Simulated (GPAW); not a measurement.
## Sn chain with a Li atom bridging one bond: current against bias, fitted and tested on a withheld row

System: Sn chain with a Li atom bridging one bond, 10 Sn and 1 Li in the cell. Cell as run: a = 9.000, b = 9.000, c = 27.700 Å, angles 90.0, 90.0, 90.0°, 11 atoms. From the study “Ballistic transport through a Sn chain with a Li atom bridging one bond, cheap and dear”.

Method: GPAW LCAO, PAW setups; Landauer transmission from Green's functions with principal layers (ASE), zero bias; GPAW LCAO, PAW setups; Landauer transmission from Green's functions with principal layers (ASE), zero bias (GPAW 26.7.0). Settings shared by all rows: DZP basis, PBE, grid spacing 0.2 Å, smearing width 0.1 eV, energies (-2, 2, 0.05) eV, broadening 0.0001 eV, 1×1×3 SCF mesh, 14 k-points along the leads, period 8.25 Å, temperature 77 K. The geometry was built from estimated bond lengths and not relaxed, so the numbers describe this model structure. The run had no spin polarisation, so a magnetic state, which chains and small molecules with open shells often have, wasn't tested. Spin-orbit coupling is left out, which matters for the heavy atoms here. The currents use the zero-bias T(E) throughout, which holds only while the bias is small against the distance to the nearest feature.

Current through one cell, from the zero-bias transmission. not self-consistent under bias; the bias window is split evenly.

The table, with one value held back:

```
bias (V)  current (μA)
     0.1          22.9
     0.2          45.7
     0.5             ?
       1         227.7
     1.5         337.9
       2         417.4
```

Choose a law, fit it, and give the withheld current (bias = 0.5 V).

**Law.** With a transmission fixed at zero bias and a window split evenly, the current is odd in the bias: the first term is the conductance and the next ones follow the change of the transmission across the window. In symbols, I = c1 V + c3 V³ + c5 V⁵, with current in μA.

**Fit.** Least squares on 5 rows gives c1 = 225.164, c3 = 5.2621 and c5 = -2.3435.

```
bias (V)  computed     fit  computed − fit
     0.1      22.9   22.52            0.38
     0.2      45.7   45.07            0.63
       1     227.7  228.08           -0.38
     1.5     337.9  337.71            0.19
       2     417.4  417.43           -0.03
```

In this fit the linear term is a conductance of 2.91 G₀ (G₀ = 77.48 μS).

**Prediction.** At bias = 0.5 V the law predicts 113.17 μA. The computed value is 114.2 μA, 1.03 above the prediction (0.9 % of it). The row lies between fitted rows, so this is an interpolation. The miss is 2.7 times the rms residual of the fit, 0.38.

Run time: 41 s on 1 thread of Arm Neoverse V1, shared host (GPAW, transmission, PBE, LCAO, LiSn10, 11 atoms, k-mesh 1×1×3, basis dzp, transverse mesh 1×1).

[Logs are printed without paths, hosts, clocks, repeated set-up lines and the standing remarks that a program may print on its own settings, such as how far it seeks lower states.]

[Hosts, paths, dates, database ids (printed as entryN), source tags and the programs' standing remarks are cut or masked in the printed files.]
